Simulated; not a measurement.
# Simulated STM of Rh(100)-p(2x2)-Tl surface alloy, part 3 of 3

Aim: Tersoff-Hamann images and vacuum spectra of Rh(100)-p(2x2)-Tl surface alloy.

Plane-wave DFT, PBE-D3(BJ), built-in PAW (the session's first sound run).

So far, work function, upper face (eV): step 2 (relaxing the slab) 4.67; step 3 (images and spectra) 4.68.

## (4) The same run with other settings

Level of this step: plane-wave DFT, PBE-D3(BJ), built-in PAW; Tersoff-Hamann images.

A run with a changed input: it repeats the earlier run that gave the images with kpoints.mp_grid.grid from [12, 12, 1] to [3, 3, 1]; its output block differs too.

input.yaml

```yaml
crystal:
  lattice:
    - [5.374011537, 0.0, 0.0]
    - [0.0, 5.374011537, 0.0]
    - [0.0, 0.0, 23.048]
  atoms:
    - { symbol: Rh, position: [0.25, 0.25, 0.3687955571] }
    - { symbol: Rh, position: [0.25, 0.75, 0.3687955571] }
    - { symbol: Rh, position: [0.75, 0.25, 0.3687955571] }
    - { symbol: Rh, position: [0.75, 0.75, 0.3687955571] }
    - { symbol: Rh, position: [0.0, 0.0, 0.451232211] }
    - { symbol: Rh, position: [0.0, 0.5, 0.451232211] }
    - { symbol: Rh, position: [0.5, 0.0, 0.451232211] }
    - { symbol: Rh, position: [0.5, 0.5, 0.451232211] }
    - { symbol: Rh, position: [0.2507416041, 0.2507416041, 0.5336515197] }
    - { symbol: Rh, position: [0.2507416041, 0.7492583959, 0.5336515197] }
    - { symbol: Rh, position: [0.7492583959, 0.2507416041, 0.5336515197] }
    - { symbol: Rh, position: [0.7492583959, 0.7492583959, 0.5336515197] }
    - { symbol: Rh, position: [0.0, 0.0, 0.6126475121] }
    - { symbol: Rh, position: [0.0, 0.5, 0.6135337348] }
    - { symbol: Rh, position: [0.5, 0.0, 0.6135337348] }
    - { symbol: Tl, position: [0.5, 0.5, 0.6456659778] }
kpoints:
  mp_grid: { grid: [3, 3, 1] }
hamiltonian:
  xc: pbe
  dispersion: d3bj
scf:
  occupations: { method: fermi_dirac, width: 0.05 }
  convergence: { dr2_threshold: 1.0e-09 }
  n_extra_bands: 31
efield:
  axis: 3
  dipole_correction: true
  ramp_position: 0.97
  ramp_width: 0.06
output:
  band_densities: [{ e_range: [-0.7, 0] }, { e_range: [0, 0.7] }]
  write_potential: true
  write_density: true
  volumetric_format: npy
```

Started as:

```sh
$ dft run input.yaml --threads 4 --pin off --max-ram 6144MiB --backend cpu --events-out ev --progress --plain --runs-dir out
```

Numbers of over 12 decimals in the logs are rounded to 6 here.

The program printed:

```text
[...]
Crystal: 16 atoms, lattice volume = 665.626 Å³
Basis set: ecut = 420 eV, 12949 PW (Γ)
Bands: 165, of which v1, the nominal top of the filled ones, is band 134 counted from 1 (133 counted from 0)
Symmetry: 8 space group operations
[...]
k-points: 3 of 9
[...]
SCF iter   1: F=—  HF=-107487.029508 eV  |F-HF|=—  |Δ(HF+E_count)|=         —  Δρ=9.07e-3  dr2=4.25e0  ethr=1.77e-3  p=0.105 e·Å  D=2.85e-2 V/Å  ΔV_dip=-0.66 eV  dr2_dipole=1.06e0  V_vac-E_F(+/−)=4.18/4.84 eV  ⟨swp⟩=7.7  Hψ=1980  notcnv=0  defer=24
[...]
SCF iter  13: F=-107486.907333 eV  HF=-107486.907333 eV  |F-HF|=4.80e-10  |Δ(HF+E_count)|=   8.09e-9  Δρ=1.46e-7  dr2=1.99e-10  ethr=1.00e-12  p=0.067 e·Å  D=1.82e-2 V/Å  ΔV_dip=-0.42 eV  dr2_dipole=8.52e-12  V_vac-E_F(+/−)=4.80/5.21 eV  ⟨swp⟩=21.0  Hψ=1962  notcnv=0
SCF 1 converged in 13 iterations: F = -107486.907333 eV  dr2 = 1.99e-10
[...]
SCF converged after 13 iterations
Free energy (F): -107486.907333 eV
[...]
Internal energy: -107486.667522 eV  (E = F + TS)
E sigma→0 (E₀):  -107486.787428 eV
Entropy (-TS):   -0.239811 eV (-14.988 meV/atom)
Fermi energy:    4.082394 eV
Dipole field:    D = 0.018201 V/Å  (p = 0.066952 e·Å, saw-weighted, corrected)
Work function:   Φ+ = 4.7953 eV   Φ− = 5.2148 eV
[...]
--- Band table (eV) ---
  k-point 0: bands = [... 130 lower, 4.3123, 4.3403, 4.3427, 4.4377, 4.4377, 4.5119, 4.6330, 4.6677, ... 27 higher]
  k-point 1: bands = [... 130 lower, 3.8979, 3.9437, 4.0074, 4.1911, 4.2079, 4.2309, 4.4495, 4.5382, ... 27 higher]
  k-point 2: bands = [... 130 lower, 3.7314, 3.7738, 3.7977, 3.8484, 3.9946, 4.0569, 4.0633, 4.1250, ... 27 higher]
--- Band densities, each state counted as filled ---
  window                                       electrons  max residual (eV)  cut levels
  e_range: [-0.7, 0]                           21.777778             3.7e-6           0
  e_range: [0, 0.7]                            17.555556             4.6e-5           0
```

Run time: 13 s. Hardware: 4 threads of Arm Neoverse V2, shared host; peak memory 1.6 GiB; 50 s of CPU time.

```
                                    quantity  this run  earlier run  difference
              work function, upper face (eV)     4.795        4.682        0.11
              work function, lower face (eV)     5.215        5.084        0.13
               dipole along the normal (e·Å)   0.06695      0.06406      0.0029
              decay constant at -0.7 V (Å⁻¹)     1.205        1.209     -0.0043
corrugation at -0.7 V, setpoint from 3 Å (Å)    0.3393       0.1216        0.22
              decay constant at +0.7 V (Å⁻¹)     1.183        1.148       0.035
corrugation at +0.7 V, setpoint from 3 Å (Å)    0.3376       0.5461       -0.21
```

What moves beyond 0.01 in its unit (for the dipole 0.5 % and 5e-5 e·Å, for corrugations under 0.1 Å a tenth of their size): corrugation at -0.7 V, setpoint from 3 Å (+0.218 Å), corrugation at +0.7 V, setpoint from 3 Å (-0.208 Å), work function, lower face (+0.131 eV), work function, upper face (+0.113 eV) and dipole along the normal (+0.00289 e·Å), among others.

The change shows in the results, which are not taken further.

## (5) A changed input: efield.amplitude = -0.2

Another changed input: it repeats the earlier run that gave the images with efield.amplitude to -0.2; its output block differs too.

Edit input.yaml of step 4 so:

```diff
@@ -23,3 +23,3 @@
 kpoints:
-  mp_grid: { grid: [3, 3, 1] }
+  mp_grid: { grid: [12, 12, 1] }
 hamiltonian:
@@ -36,2 +36,3 @@
   ramp_width: 0.06
+  amplitude: -0.2
 output:
```

The program printed:

```text
[...]
Crystal: 16 atoms, lattice volume = 665.626 Å³
Basis set: ecut = 420 eV, 12949 PW (Γ)
Bands: 165, of which v1, the nominal top of the filled ones, is band 134 counted from 1 (133 counted from 0)
Symmetry: 8 space group operations
[...]
k-points: 28 of 144
[...]
SCF iter   1: F=—  HF=-107493.945939 eV  |F-HF|=—  |Δ(HF+E_count)|=         —  Δρ=5.79e-2  dr2=2.82e1  ethr=3.10e-3  p=-0.291 e·Å  D=-7.90e-2 V/Å  ΔV_dip=1.82 eV  dr2_dipole=1.32e0  V_vac-E_F(+/−)=4.62/7.04 eV  ⟨swp⟩=8.4  Hψ=20108  notcnv=0  defer=97
[...]
SCF iter  14: F=-107487.267379 eV  HF=-107487.267379 eV  |F-HF|=1.08e-9  |Δ(HF+E_count)|=   3.58e-9  Δρ=1.74e-7  dr2=3.38e-10  ethr=1.00e-12  p=-0.230 e·Å  D=-6.26e-2 V/Å  ΔV_dip=1.44 eV  dr2_dipole=1.11e-12  V_vac-E_F(+/−)=3.43/6.22 eV  ⟨swp⟩=15.3  Hψ=16368  notcnv=0
SCF 1 converged in 14 iterations: F = -107487.267379 eV  dr2 = 3.38e-10
[...]
SCF converged after 14 iterations
Free energy (F): -107487.267379 eV
[...]
Internal energy: -107487.055139 eV  (E = F + TS)
E sigma→0 (E₀):  -107487.161259 eV
Entropy (-TS):   -0.212241 eV (-13.265 meV/atom)
Fermi energy:    4.178825 eV
Dipole field:    D = -0.062645 V/Å  (p = -0.230440 e·Å, saw-weighted, corrected)
Work function:   not extracted (applied field tilts the vacuum); planar V_es + V_field profile in the machine report
[...]
--- Band table (eV; the first three rows and the last of 28) ---
  k-point 0: bands = [... 130 lower, 4.3693, 4.4086, 4.4170, 4.5103, 4.5103, 4.5718, 4.6920, 4.7244, ... 27 higher]
  k-point 1: bands = [... 130 lower, 4.2421, 4.3620, 4.4486, 4.5191, 4.5440, 4.6215, 4.6254, 4.6994, ... 27 higher]
  k-point 2: bands = [... 130 lower, 4.2309, 4.2534, 4.3569, 4.4481, 4.5253, 4.5435, 4.5924, 4.6546, ... 27 higher]
  k-point 27: bands = [... 130 lower, 3.3088, 3.3088, 3.5078, 3.5078, 3.5491, 3.8392, 3.8868, 3.9050, ... 27 higher]
--- Band densities, each state counted as filled ---
  window                                       electrons  max residual (eV)  cut levels
  e_range: [-0.7, 0]                           19.333333             3.2e-6           0
  e_range: [0, 0.7]                            17.791667             4.9e-4           0
```

Run time: 2.4 min. Hardware: 4 threads; peak memory 4.3 GiB.

This step gave:

```
energy at zero smearing  : -107487.1613 eV
dipole along the normal  : -0.2304 e·Å
decay constant at -0.7 V : 1.129 Å⁻¹
decay constant at +0.7 V : 1.065 Å⁻¹
```

Tip height over the top atom over a1 and a2. Constant current at the density 1.171e-04 e/Å^3, sample bias -0.7 V.

Ten even steps from '_' (2.97 Å) to '@' (3.08 Å):
```
##**++==::..................::==++**
**++==--..______......______..--==++
====--..________......________..--==
::::..________..::::::..________..::
....________..::--==--::..________..
....______..::==++**++==::..______..
....____..::==**##%%##**==::..____..
........::--++##%%@@%%##++--::......
........::==**%%@@@@@@%%**==::......
........::--++##%%@@%%##++--::......
....____..::==**##%%##**==::..____..
....______..::==++**++==::..______..
....________..::--==--::..________..
::::..________..::::::..________..::
====--..________......________..--==
**++==--..______......______..--==++
##**++==::..................::==++**
####**==::..................::==**##
```
Columns: a1 from 0 to 0.944; rows upwards: a2 from 0 to 0.944.

Tip height over the top atom over a1 and a2. Constant current at the density 1.023e-04 e/Å^3, sample bias +0.7 V.

Ten even steps from '0' (2.76 Å) to '9' (3.31 Å):
```
000001233333210000
000001234443210000
000012344444321000
000113455555431100
111234566766543211
222345678887654322
333456789998765433
334456899999865443
334457899999875443
334456899999865443
333456789998765433
222345678887654322
111234566766543211
000113455555431100
000012344444321000
000001234443210000
000001233333210000
000001233333210000
```
Columns: a1 from 0 to 0.944; rows upwards: a2 from 0 to 0.944.

```
                                    quantity  this run  earlier run  difference
               dipole along the normal (e·Å)   -0.2304      0.06406       -0.29
              decay constant at -0.7 V (Å⁻¹)     1.129        1.209      -0.080
corrugation at -0.7 V, setpoint from 3 Å (Å)    0.1175       0.1216     -0.0040
              decay constant at +0.7 V (Å⁻¹)     1.065        1.148      -0.083
corrugation at +0.7 V, setpoint from 3 Å (Å)    0.5553       0.5461      0.0093
```

The applied field differs between the two, so the dipoles differ in any case.

Besides the dipole, what moves beyond 0.01 in its unit (for the dipole 0.5 % and 5e-5 e·Å, for corrugations under 0.1 Å a tenth of their size): decay constant at +0.7 V (-0.0833 Å⁻¹) and decay constant at -0.7 V (-0.0804 Å⁻¹).

## (6) What came out

```json
{
  "work function": "4.68 eV",
  "filled states, sample bias -0.2 V, setpoint the mean density at 3 Å": "corrugation 0.17 Å, highest over Tl",
  "filled states, sample bias -0.2 V, setpoint the mean density at 5 Å": "corrugation 0.016 Å, highest over Tl",
  "filled states, sample bias -0.7 V, setpoint the mean density at 3 Å": "corrugation 0.12 Å, highest over Tl",
  "filled states, sample bias -0.7 V, setpoint the mean density at 5 Å": "corrugation 0.050 Å, highest over Rh",
  "filled states, sample bias -1.5 V, setpoint the mean density at 3 Å": "corrugation 0.28 Å, highest over Tl",
  "filled states, sample bias -1.5 V, setpoint the mean density at 5 Å": "corrugation 0.11 Å, highest over Tl",
  "empty states, sample bias +0.2 V, setpoint the mean density at 3 Å": "corrugation 0.64 Å, highest over Tl",
  "empty states, sample bias +0.2 V, setpoint the mean density at 5 Å": "corrugation 0.41 Å, highest over Tl",
  "empty states, sample bias +0.7 V, setpoint the mean density at 3 Å": "corrugation 0.55 Å, highest over Tl",
  "empty states, sample bias +0.7 V, setpoint the mean density at 5 Å": "corrugation 0.31 Å, highest over Tl",
  "empty states, sample bias +1.5 V, setpoint the mean density at 3 Å": "corrugation 0.60 Å, highest over Tl",
  "empty states, sample bias +1.5 V, setpoint the mean density at 5 Å": "corrugation 0.34 Å, highest over Tl"
}
```

**Reading.** The bright spots lie over Tl or, by bias and height, over Rh in the filled states and over Tl in the empty states, with corrugations from 0.016 to 0.64 Å. Between 3 and 5 Å the density falls as exp(−2κz) with κ from 1.09 to 1.23 Å⁻¹, so the current drops by a factor of 8.9 to 12 per ångström. The Tersoff-Hamann model takes an s-wave tip and leaves out forces between tip and sample. The in-plane cell was held at the value typed in, not relaxed. Spin-orbit coupling is left out, which matters for the bands of elements this heavy.

[Logs are printed without paths, hosts, clocks, repeated set-up lines and the standing remarks that a program may print on its own settings, such as how far it seeks lower states.]

[Hosts, paths, dates, database ids (printed as entryN), source tags and the programs' standing remarks are cut or masked in the printed files.]
